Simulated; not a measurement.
# BaTiO3/CaSnO3: a barrier between doped leads, part 2 of 3

Aim: the conductance of BaTiO3/CaSnO3 at 300 K as the leads are doped. The lead is BaTiO3 perovskite(001) and the layer set into it CaSnO3 perovskite(001), on a common net of side 4.03 Å (+0.0 % and -0.7 % against typed lattice constants near PBE's). Layer spacings come from each crystal relaxed along the normal on that net, and the joins take the mean spacing. The first steps treat the bulk crystals alone. LDA has lattice constants of its own, so the true strain differs.

LDA DFT, plane waves, PAW files (the session's first sound run).

So far. Step 3 (The bulk crystal and its band edges, strain 0, crystal …): The searched edges give 1.67 eV, as on the mesh.

### 4. Relaxing along the normal, strain -0.0074, crystal CaSnO3 perovskite(001)

System of this step: CaSnO3. The structure is tetragonal, space group P4/mmm (No. 123). The conventional cell has a = 4.030 Å, b = 4.030 Å, c = 4.081 Å, α = 90.00°, β = 90.00°, γ = 90.00°. Nearest to O lie 2 Sn at 2.04 Å and 4 Ca at 2.85 Å. Ca has 12 O at 2.85 to 2.87 Å nearest. Nearest to O lie 2 Sn at 2.02 Å and 4 Ca at 2.87 Å. Nearest to Sn lie 6 O at 2.02 to 2.04 Å. Farther neighbours and most contacts between anions are not listed.

The crystal is held to the common net and relaxed along the normal.

input.yaml reads:

```yaml
crystal:
  lattice:
    - [4.03, 0.0, 0.0]
    - [0.0, 4.03, 0.0]
    - [0.0, 0.0, 4.081]
  atoms:
    - { symbol: O, position: [0.5, 0.5, 0.0] }
    - { symbol: Ca, position: [0.0, 0.0, 0.0] }
    - { symbol: O, position: [0.5, 0.0, 0.5] }
    - { symbol: O, position: [0.0, 0.5, 0.5] }
    - { symbol: Sn, position: [0.5, 0.5, 0.5] }
kpoints:
  mp_grid: { grid: [6, 6, 6] }
scf:
  occupations: { method: fixed }
  max_iter: 120
hamiltonian:
  xc: lda
output: {}
relax:
  f_tol: 0.01
  max_steps: 40
  cell: { fix: [a, b, angles] }
```

Started as:

```sh
$ dft run input.yaml --threads 4 --pin off --max-ram 16384MiB --backend cpu --events-out ev --progress --plain --runs-dir out
```

Numbers of over 12 decimals in the logs are rounded to 6 here.

Output:

```text
[...]
Crystal: 5 atoms, lattice volume = 66.279 Å³
Basis set: ecut = 420 eV, 1325 PW (Γ)
Bands: 26, of which v1, the nominal top of the filled ones, is band 21 counted from 1 (20 counted from 0)
Symmetry: 16 space group operations
[...]
k-points: 40 of 216
[...]
SCF iter   1: F=—  HF=-9321.171256 eV  |F-HF|=—  |Δ(HF+E_count)|=         —  Δρ=1.83e-2  dr2=2.00e-1  ethr=1.77e-3  ⟨swp⟩=5.2  Hψ=4262  notcnv=0  defer=71
[...]
SCF iter   7: F=-9321.115014 eV  HF=-9321.115014 eV  |F-HF|=1.45e-8  |Δ(HF+E_count)|=   5.41e-8  Δρ=7.67e-6  dr2=6.06e-8  ethr=2.38e-10  ⟨swp⟩=4.0  Hψ=4023  notcnv=0
SCF 1 converged in 7 iterations: F = -9321.115014 eV  dr2 = 6.06e-8
[...]
relax step   1: F+E_penalty+E_count = -9321.11501385 eV  Δ(F+E_penalty+E_count) = +0.000e0 eV  max|allowed force component| = 1.444e-29 eV/Å  Δτ_max = 0.0000 Å  P = -7.863 GPa  Ω = 66.279 Å³  fix = [a, b, alpha, beta, gamma]  reactions: a -6.993, b -6.993 GPa  (7 SCF iters, dr2 threshold 1.00e-7 eV, accepted)
Crystal: 5 atoms, lattice volume = 64.711 Å³
Basis set: ecut = 420 eV, 1269 PW (Γ)
[...]
SCF iter   7: F=-9321.182653 eV  HF=-9321.182653 eV  |F-HF|=6.38e-9  |Δ(HF+E_count)|=   9.18e-8  Δρ=4.36e-6  dr2=2.42e-8  ethr=1.19e-9  ⟨swp⟩=4.8  Hψ=3519  notcnv=0
SCF 2 converged in 7 iterations: F = -9321.182653 eV  dr2 = 2.42e-8
relax step   2: F+E_penalty+E_count = -9321.18265275 eV  Δ(F+E_penalty+E_count) = -6.764e-2 eV  max|allowed force component| = 1.394e-29 eV/Å  Δτ_max = 0.0000 Å  P = -4.185 GPa  Ω = 64.711 Å³  energy of the carried Pulay correction = +8.270e-3 eV  fix = [a, b, alpha, beta, gamma]  reactions: a -5.162, b -5.162 GPa  (7 SCF iters, dr2 threshold 5.00e-7 eV, accepted)
Crystal: 5 atoms, lattice volume = 64.236 Å³
Basis set: ecut = 420 eV, 1261 PW (Γ)
[...]
SCF iter   6: F=-9321.187995 eV  HF=-9321.187995 eV  |F-HF|=1.73e-8  |Δ(HF+E_count)|=   2.21e-7  Δρ=8.30e-6  dr2=5.57e-8  ethr=1.19e-9  ⟨swp⟩=5.0  Hψ=3839  notcnv=0
SCF 3 converged in 6 iterations: F = -9321.187995 eV  dr2 = 5.57e-8
relax step   3: F+E_penalty+E_count = -9321.18799451 eV  Δ(F+E_penalty+E_count) = -5.342e-3 eV  max|allowed force component| = 2.786e-28 eV/Å  Δτ_max = 0.0000 Å  P = -2.916 GPa  Ω = 64.236 Å³  energy of the carried Pulay correction = +1.081e-2 eV  fix = [a, b, alpha, beta, gamma]  reactions: a -4.562, b -4.562 GPa  (6 SCF iters, dr2 threshold 5.00e-7 eV, accepted)
[...]
relax step   4: F+E_penalty+E_count = -9321.18770493 eV  Δ(F+E_penalty+E_count) = +2.896e-4 eV  max|allowed force component| = 7.605e-29 eV/Å  Δτ_max = 0.0000 Å  P = -3.102 GPa  Ω = 64.304 Å³  energy of the carried Pulay correction = +1.045e-2 eV  fix = [a, b, alpha, beta, gamma]  reactions: a -4.649, b -4.649 GPa  (4 SCF iters, dr2 threshold 3.51e-7 eV, accepted)
[...]
relax step   5: F+E_penalty+E_count = -9321.17957476 eV  Δ(F+E_penalty+E_count) = +8.130e-3 eV  max|allowed force component| = 5.206e-29 eV/Å  Δτ_max = 0.0000 Å  P = -3.284 GPa  Ω = 64.304 Å³  fix = [a, b, alpha, beta, gamma]  reactions: a -4.749, b -4.749 GPa  stress off target by 3.55e-1 GPa on what of the cell is left free  SCF on the basis re-selected at this cell (its energy is not comparable with the rows above)  (7 SCF iters)
[...]
relax step   6: F+E_penalty+E_count = -9321.17997953 eV  Δ(F+E_penalty+E_count) = -4.048e-4 eV  max|allowed force component| = 8.835e-30 eV/Å  Δτ_max = 0.0000 Å  P = -3.112 GPa  Ω = 64.241 Å³  energy of the carried Pulay correction = +3.356e-4 eV  fix = [a, b, alpha, beta, gamma]  reactions: a -4.671, b -4.671 GPa  (5 SCF iters, dr2 threshold 3.15e-7 eV, accepted)
[...]
SCF iter   6: F=-9321.179642 eV  HF=-9321.179642 eV  |F-HF|=3.64e-12  |Δ(HF+E_count)|=  1.46e-11  Δρ=7.17e-8  dr2=2.99e-12  ethr=1.00e-12  ⟨swp⟩=5.0  Hψ=3496  notcnv=0
SCF 7 converged in 6 iterations: F = -9321.179642 eV  dr2 = 2.99e-12
relax step   7: F+E_penalty+E_count = -9321.17964206 eV  Δ(F+E_penalty+E_count) = +3.375e-4 eV  max|allowed force component| = 1.278e-29 eV/Å  Δτ_max = 0.0000 Å  P = -3.116 GPa  Ω = 64.241 Å³  fix = [a, b, alpha, beta, gamma]  reactions: a -4.671, b -4.671 GPa  stress off target by 5.53e-3 GPa on what of the cell is left free  SCF on the basis re-selected at this cell (its energy is not comparable with the rows above)  (6 SCF iters)
[...]
SCF converged after 6 iterations
Free energy (F): -9321.179642 eV
[...]
Internal energy: -9321.179642 eV  (E = F + TS)
E sigma→0 (E₀):  -9321.179642 eV
Fermi energy:    8.723659 eV
[...]
--- Stress (GPa, compression-positive) ---
       -4.671380       0.000000       0.000000
        0.000000      -4.671380       0.000000
        0.000000       0.000000      -0.005530
  P = ⅓ Tr σ = -3.1161 GPa (-31.161 kbar)
--- Relaxed structure (5 steps of the walk, 5 accepted, 2 SCFs on fresh bases) ---
[...]
cell:  # Å, volume = 64.2413 Å³
    - [4.03, 0.0, 0.0]
    - [0.0, 4.03, 0.0]
    - [0.0, 0.0, 3.955528]
  atoms:
    - { symbol: O, position: [0.5, 0.5, 0.0] }
    - { symbol: Ca, position: [0, 0, 0.0] }
    - { symbol: O, position: [0.5, 0, 0.500000] }
    - { symbol: O, position: [0, 0.5, 0.500000] }
    - { symbol: Sn, position: [0.5, 0.5, 0.500000] }
```

Wall time 4.2 s (4 threads of Intel Xeon 6975P-C (Granite Rapids), shared host); peak memory 0.46 GiB; 13 s of CPU time.

Step by step:

```tsv
step	energy less that of the first step (eV)	largest force component (eV/Å)	pressure (GPa)	volume (Å³)
1	0.0000	0.0000	-7.86	66.28
2	-0.0676	0.0000	-4.19	64.71
3	-0.0730	0.0000	-2.92	64.24
4	-0.0727	0.0000	-3.10	64.30
5*	-0.0646	0.0000	-3.28	64.30
6	-0.0650	0.0000	-3.11	64.24
7*	-0.0646	0.0000	-3.12	64.24
```

Relaxation steps marked * repeat the geometry before them on a plane-wave basis chosen anew for their cell, so energy and pressure can jump there.

The run keeps the 16 symmetry operations that it works with, so distortions that break them were not tested.

```tsv
conventional cell, symmetrised	before	after	change
a (Å)	4.030	4.030	+0.0 %
b (Å)	4.030	4.030	+0.0 %
c (Å)	4.081	3.956	-3.1 %
volume (Å³/atom)	13.26	12.85	-3.1 %
```

Final coordinates:

```xyz
5
Lattice="4.0300 0.0000 0.0000 0.0000 4.0300 0.0000 0.0000 0.0000 3.9555" Properties=species:S:1:pos:R:3 pbc="T T T"
O     2.0150    2.0150    0.0000
Ca    0.0000    0.0000    0.0000
O     2.0150    0.0000    1.9778
O     0.0000    2.0150    1.9778
Sn    2.0150    2.0150    1.9778
```

Numbers from this step:

- free energy: -9321.1796 eV
- Fermi energy: 8.724 eV
- pressure: -3.116 GPa

The cell shrank by 3.1 % in volume.

### 5. Band edges, strain -0.0074, crystal CaSnO3 perovskite(001)

The band edges of the next crystal.

input.yaml, as its differences from that of step 4:

```diff
@@ -4,3 +4,3 @@
     - [0.0, 4.03, 0.0]
-    - [0.0, 0.0, 4.081]
+    - [0.0, 0.0, 3.9555283914]
   atoms:
@@ -13,2 +13,3 @@
   mp_grid: { grid: [6, 6, 6] }
+  band_path: { path: [VBM, CBM], npoints: 24 }
 scf:
@@ -18,6 +19,7 @@
   xc: lda
-output: {}
-relax:
-  f_tol: 0.01
-  max_steps: 40
-  cell: { fix: [a, b, angles] }
+output:
+  eigenvalues: true
+checkpoint:
+  write: CaSnO3.run
+  compress: false
+  write_wavefunctions: false
```

Output:

```text
[...]
Crystal: 5 atoms, lattice volume = 64.241 Å³
Basis set: ecut = 420 eV, 1261 PW (Γ)
Bands: 26, of which v1, the nominal top of the filled ones, is band 21 counted from 1 (20 counted from 0)
Symmetry: 16 space group operations
[...]
k-points: 40 of 216
[...]
SCF iter   1: F=—  HF=-9321.234033 eV  |F-HF|=—  |Δ(HF+E_count)|=         —  Δρ=1.82e-2  dr2=1.90e-1  ethr=1.77e-3  ⟨swp⟩=5.2  Hψ=4274  notcnv=0  defer=66
[...]
SCF iter   7: F=-9321.179642 eV  HF=-9321.179642 eV  |F-HF|=2.35e-8  |Δ(HF+E_count)|=   3.02e-7  Δρ=8.37e-6  dr2=6.42e-8  ethr=2.38e-10  ⟨swp⟩=8.7  Hψ=4790  notcnv=0
SCF 1 converged in 7 iterations: F = -9321.179642 eV  dr2 = 6.42e-8
[...]
SCF converged after 7 iterations
Free energy (F): -9321.179642 eV
[...]
Internal energy: -9321.179642 eV  (E = F + TS)
E sigma→0 (E₀):  -9321.179642 eV
Fermi energy:    8.723694 eV
[...]
--- Band table (eV; the first three rows and the last of 40) ---
  k-point 0: bands = [... 17 lower, 7.6339, 7.6750, 7.6824, 7.6824, 10.5109, 13.1078, 13.2203, 13.5943, ... 1 higher]
  k-point 1: bands = [... 17 lower, 7.4627, 7.4627, 7.6289, 7.6289, 11.4813, 13.3975, 13.5697, 14.1253, ... 1 higher]
  k-point 2: bands = [... 17 lower, 7.2797, 7.2797, 7.5172, 7.5172, 13.3523, 14.0364, 14.2277, 14.4498, ... 1 higher]
  k-point 39: bands = [... 17 lower, 8.1440, 8.6961, 8.7237, 8.7237, 13.6235, 13.6279, 13.6279, 15.2896, ... 1 higher]
```

Run time: 1.7 s. Hardware: 4 threads; peak memory 0.42 GiB; 5.7 s of CPU time.

Numbers from this step:

- gap on the k-mesh: 1.787 eV
- gap on path: 1.787 eV, by band count; negative where bands overlap
- edge places on path: 0, 1.359 1/A along the path

Electronic bands along the path, in eV, zero at the Fermi level (highest filled level under fixed occupations); v1 is the highest filled band, c1 the lowest empty one:

```tsv
point	v4	v3	v2	v1	c1	c2	c3	c4
VBM	-0.58	-0.03	0.00	0.00	4.90	4.90	4.90	6.57
halfway	-2.21	-0.73	-0.72	-0.61	5.08	5.55	5.59	6.07
CBM	-1.09	-1.05	-1.04	-1.04	1.79	4.38	4.50	4.87
```

The searched edges give 1.79 eV, as on the mesh.

### 6. Conductance between doped leads, carrier density 2e21 holes a cm³

This step: LDA DFT, plane waves, PAW files; ballistic transmission by layer matching, the first crystal as both leads.

System of this step: BaTiO3 (14) / CaSnO3 (4). The cell holds 45 atoms: 27 O, 7 Ti, 7 Ba, 2 Sn and 2 Ca. Cell: a = 4.030 Å, b = 4.030 Å, c = 35.030 Å, α = 90.0°, β = 90.0°, γ = 90.0°. Regions: 0: BaTiO3, 35 atoms (21 O, 7 Ti and 7 Ba); 1: CaSnO3, 10 atoms (6 O, 2 Sn and 2 Ca). The structure's axis is c. The cell carries charge +1.13783.

A background charge fills the lead's band edge, with occupations at 300 K and a denser mesh for the small Fermi surface.

input.yaml reads:

```yaml
crystal:
  lattice:
    - [4.03, 0.0, 0.0]
    - [0.0, 4.03, 0.0]
    - [0.0, 0.0, 35.0297220586]
  atoms:
    - { symbol: O, position: [0.5, 0.0, 0.0] }
    - { symbol: O, position: [0.0, 0.5, 0.0] }
    - { symbol: Ti, position: [0.5, 0.5, 0.0] }
    - { symbol: O, position: [0.5, 0.5, 0.0552972563] }
    - { symbol: Ba, position: [0.0, 0.0, 0.0552972563] }
    - { symbol: O, position: [0.5, 0.0, 0.1105945127] }
    - { symbol: O, position: [0.0, 0.5, 0.1105945127] }
    - { symbol: Ti, position: [0.5, 0.5, 0.1105945127] }
    - { symbol: O, position: [0.5, 0.5, 0.165891769] }
    - { symbol: Ba, position: [0.0, 0.0, 0.165891769] }
    - { symbol: O, position: [0.5, 0.0, 0.2211890253] }
    - { symbol: O, position: [0.0, 0.5, 0.2211890253] }
    - { symbol: Ti, position: [0.5, 0.5, 0.2211890253] }
    - { symbol: O, position: [0.5, 0.5, 0.2764862816] }
    - { symbol: Ba, position: [0.0, 0.0, 0.2764862816] }
    - { symbol: O, position: [0.5, 0.0, 0.331783538] }
    - { symbol: O, position: [0.0, 0.5, 0.331783538] }
    - { symbol: Ti, position: [0.5, 0.5, 0.331783538] }
    - { symbol: O, position: [0.5, 0.5, 0.3870807943] }
    - { symbol: Ba, position: [0.0, 0.0, 0.3870807943] }
    - { symbol: O, position: [0.5, 0.0, 0.4423780506] }
    - { symbol: O, position: [0.0, 0.5, 0.4423780506] }
    - { symbol: Ti, position: [0.5, 0.5, 0.4423780506] }
    - { symbol: O, position: [0.5, 0.5, 0.4976753069] }
    - { symbol: Ba, position: [0.0, 0.0, 0.4976753069] }
    - { symbol: O, position: [0.5, 0.0, 0.5529725633] }
    - { symbol: O, position: [0.0, 0.5, 0.5529725633] }
    - { symbol: Ti, position: [0.5, 0.5, 0.5529725633] }
    - { symbol: O, position: [0.5, 0.5, 0.6082698196] }
    - { symbol: Ba, position: [0.0, 0.0, 0.6082698196] }
    - { symbol: O, position: [0.5, 0.0, 0.6635670759] }
    - { symbol: O, position: [0.0, 0.5, 0.6635670759] }
    - { symbol: Ti, position: [0.5, 0.5, 0.6635670759] }
    - { symbol: O, position: [0.5, 0.5, 0.7188643322] }
    - { symbol: Ba, position: [0.0, 0.0, 0.7188643322] }
    - { symbol: O, position: [0.5, 0.0, 0.7747427618] }
    - { symbol: O, position: [0.0, 0.5, 0.7747427618] }
    - { symbol: Sn, position: [0.5, 0.5, 0.7747427618] }
    - { symbol: O, position: [0.5, 0.5, 0.8312023647] }
    - { symbol: Ca, position: [0.0, 0.0, 0.8312023647] }
    - { symbol: O, position: [0.5, 0.0, 0.8876619675] }
    - { symbol: O, position: [0.0, 0.5, 0.8876619675] }
    - { symbol: Sn, position: [0.5, 0.5, 0.8876619675] }
    - { symbol: O, position: [0.5, 0.5, 0.9441215704] }
    - { symbol: Ca, position: [0.0, 0.0, 0.9441215704] }
total_charge: 1.13783
kpoints:
  mp_grid: { grid: [12, 12, 3] }
scf:
  occupations: { method: fermi_dirac, width: 0.02585 }
  max_iter: 120
hamiltonian:
  xc: lda
output:
  eigenvalues: true
  transmission: { leads: [[15, 20]], kmesh: [24, 24] }
  write_potential: true
  write_density: true
  volumetric_format: npy
```

Output:

```text
[...]
Crystal: 45 atoms, lattice volume = 568.914 Å³
Basis set: ecut = 420 eV, 11205 PW (Γ)
Bands: 227, of which v1, the nominal top of the filled ones, is band 181 counted from 1 (180 counted from 0)
Symmetry: 8 space group operations
[...]
k-points: 56 of 432 (time reversal used)
[...]
SCF iter   1: F=—  HF=-87985.010606 eV  |F-HF|=—  |Δ(HF+E_count)|=         —  Δρ=2.20e-2  dr2=8.93e0  ethr=1.77e-3  ⟨swp⟩=6.8  Hψ=56039  notcnv=0  defer=729
[...]
SCF iter  13: F=-87984.377871 eV  HF=-87984.377871 eV  |F-HF|=5.01e-8  |Δ(HF+E_count)|=   6.13e-8  Δρ=1.38e-6  dr2=5.33e-8  ethr=2.76e-11  ⟨swp⟩=12.9  Hψ=76139  notcnv=0
SCF 1 converged in 13 iterations: F = -87984.377871 eV  dr2 = 5.33e-8
[...]
transmission: 419 of 4186 steps passed
transmission: 841 of 4186 steps passed
[...]
transmission: 4186 of 4186 steps passed
Second SCF, for the conductance: iteration 1, dr2 2.622e-4 eV
Second SCF, for the conductance: iteration 2, dr2 9.182e-5 eV
Second SCF, for the conductance: iteration 3, dr2 6.451e-5 eV
Second SCF, for the conductance: iteration 4, dr2 4.353e-5 eV
Second SCF, for the conductance: iteration 5, dr2 1.706e-5 eV
Second SCF, for the conductance: iteration 6, dr2 4.912e-6 eV
Second SCF, for the conductance: iteration 7, dr2 6.952e-7 eV
Second SCF, for the conductance: iteration 8, dr2 2.161e-7 eV
Second SCF, for the conductance: iteration 9, dr2 5.134e-8 eV
transmission: 419 of 4186 steps passed
transmission: 841 of 4186 steps passed
[...]
transmission: 4186 of 4186 steps passed
SCF converged after 13 iterations
Free energy (F): -87984.377871 eV
[...]
Internal energy: -87984.339104 eV  (E = F + TS)
E sigma→0 (E₀):  -87984.358487 eV
Entropy (-TS):   -0.038767 eV (-0.861 meV/atom)
Fermi energy:    9.701854 eV
[...]
--- Band table (eV; the first three rows and the last of 56) ---
  k-point 0: bands = [... 177 lower, 9.5806, 9.5806, 9.6241, 9.6601, 9.6601, 11.5518, 11.5681, 11.5963, ... 42 higher]
  k-point 1: bands = [... 177 lower, 9.5806, 9.5806, 9.6102, 9.6602, 9.6602, 11.5518, 11.5681, 11.5963, ... 42 higher]
  k-point 2: bands = [... 177 lower, 9.4337, 9.5027, 9.5170, 9.6013, 9.6014, 11.6963, 11.7034, 11.7280, ... 42 higher]
  k-point 55: bands = [... 177 lower, 9.7271, 9.7390, 9.7677, 9.8024, 9.8024, 13.3331, 13.3331, 13.4017, ... 42 higher]
--- Transmission ---
  basis      : 145 plane waves across, 46 finite elements along
  points     : 91, standing for a mesh of 24 x 24
  filling    : by a second SCF (9 iterations) under fermi_dirac of width 0.025852 eV on a mesh of 24 x 24 x 4, whose Fermi level is 9.701608 eV
  energies   : 21 from -0.258520 to 0.258520 eV about the Fermi level, 0.025852 eV apart; the leads are filled to 0.000000 eV, and channels, transmission and decay are at 0.000000 eV
  crystal 0  : O3Ba1Ti1, at the sites [15, 20], period 3.8741 Å, over 27.12 Å; its Hamiltonian steps by up to 3.0 meV
    offset         : up to 0.0000 Å between an atom of the period and one for which it stands
    filled         : 0.1 meV over the level at which it is neutral
    channels       : 3.576389e-1 a spin
    conductance    : 1.6344e14 S/m² at 300 K; may be off by some 0.0 % by where its bands' edges are placed, 6.1 % from the k-mesh, 0.1 % from the distance to neutral
    slowest decay  : 0.0349 /Å at (0.0417, 0.0417)
  junction   : crystal 0 to crystal 0, 13.29 to 44.44 Å
    transmission   : 3.260686e-1 a spin
    conductance    : 1.4022e14 S/m² at 300 K (1.4431e14 on every other point, 1.4020e14 on every other energy)
    error estimate : 0.0 % from the energy spacing and 1.9 % from band edges of the leads and from resonances (wavevectors taken as independent; lower de), 6.5 % from the k-mesh, 7.8 % from the steps of its leads' Hamiltonians or their offsets (lay more layers), 0.1 % from the distance to neutral
    resistance     : 1.0129e-3 Ω µm² beyond half of each lead's own
```

Elapsed: 31 min, on 4 threads; peak memory 14 GiB.

This run has no spin polarisation, although Ti can carry a moment.

Numbers from this step:

```yaml
free_energy: -87984.3779 eV
fermi_energy: 9.702 eV
transmission_at_the_fermi_level_a_spin_zone_mean: 0.3261
channels_of_the_lower_lead: 0.3576
potential_step_in_the_lower_lead: 3 meV
ballistic_conductance_of_the_lower_lead: 1.63e14 S/m²
junction_conductance: 1.40e14 S/m²
error_estimates_by_source_in_the_log_s_order: 0, 1.9, 6.5, 7.8, 0.1 %
resistance_area_product_beyond_the_leads: 0.001013 Ω um²
```

One spin. Transmission, zone mean against energy, zero at the Fermi level of the second SCF:

```tsv
energy (eV)	transmission, zone mean
-0.259	0.596
-0.233	0.580
-0.207	0.552
-0.181	0.550
-0.155	0.523
-0.129	0.503
-0.103	0.507
-0.078	0.464
-0.052	0.408
-0.026	0.387
0.000	0.326
0.026	0.222
0.052	0.124
0.078	0.0634
0.103	0.00862
0.129	0
0.155	0
0.181	0
0.207	0
0.233	0
0.259	0
```

One spin. Table of open channels, zone mean by energy, zero at the Fermi level of the second SCF:

```tsv
energy (eV)	open channels, zone mean
-0.259	1.02
-0.233	0.943
-0.207	0.950
-0.181	0.866
-0.155	0.741
-0.129	0.707
-0.103	0.679
-0.078	0.589
-0.052	0.512
-0.026	0.451
0.000	0.358
0.026	0.259
0.052	0.128
0.078	0.0660
0.103	0.0104
0.129	0
0.155	0
0.181	0
0.207	0
0.233	0
0.259	0
```

Transmission over k1 and k2. At 0.0000 eV from the Fermi level.

Ten even steps from '0' (0.00) to '9' (2.68):
```
966333333333333333333366
565333200000000000233356
333000000000000000000033
333000000000000000000033
333000000000000000000033
332000000000000000000023
330000000000000000000003
330000000000000000000003
330000000000000000000003
330000000000000000000003
330000000000000000000003
330000000000000000000003
330000000000000000000003
330000000000000000000003
330000000000000000000003
330000000000000000000003
330000000000000000000003
332000000000000000000023
333000000000000000000033
333000000000000000000033
333000000000000000000033
565333200000000000233356
966333333333333333333366
995333333333333333333359
```
Columns: k1 (b1) from -0.5 to 0.458; rows upwards: k2 (b2) from -0.5 to 0.458.

Open channels of the lower lead over k1 and k2. At 0.0000 eV from the Fermi level.

Ten even steps from '0' (0.00) to '9' (3.00):
```
966333333333333333333366
666333300000000000333366
333000000000000000000033
333000000000000000000033
333000000000000000000033
333000000000000000000033
330000000000000000000003
330000000000000000000003
330000000000000000000003
330000000000000000000003
330000000000300000000003
330000000003330000000003
330000000000300000000003
330000000000000000000003
330000000000000000000003
330000000000000000000003
330000000000000000000003
333000000000000000000033
333000000000000000000033
333000000000000000000033
333000000000000000000033
666333300000000000333366
966333333333333333333366
996333333333333333333369
```
Columns: k1 (b1) from -0.5 to 0.458; rows upwards: k2 (b2) from -0.5 to 0.458.

G = 1.4e14 S/m² (1/G = 0.00713 Ω µm²). The largest error estimate is 7.8 %, from the leads' potential steps. In the worse lead the potential repeats within 3 meV, which the program lets pass, though it still puts 7.8 % of error on the junction's conductance through them.

[end of part 2 of 3]

[Logs are printed without paths, hosts, clocks, repeated set-up lines and the standing remarks that a program may print on its own settings, such as how far it seeks lower states.]

[Hosts, paths, dates, database ids (printed as entryN), source tags and the programs' standing remarks are cut or masked in the printed files.]
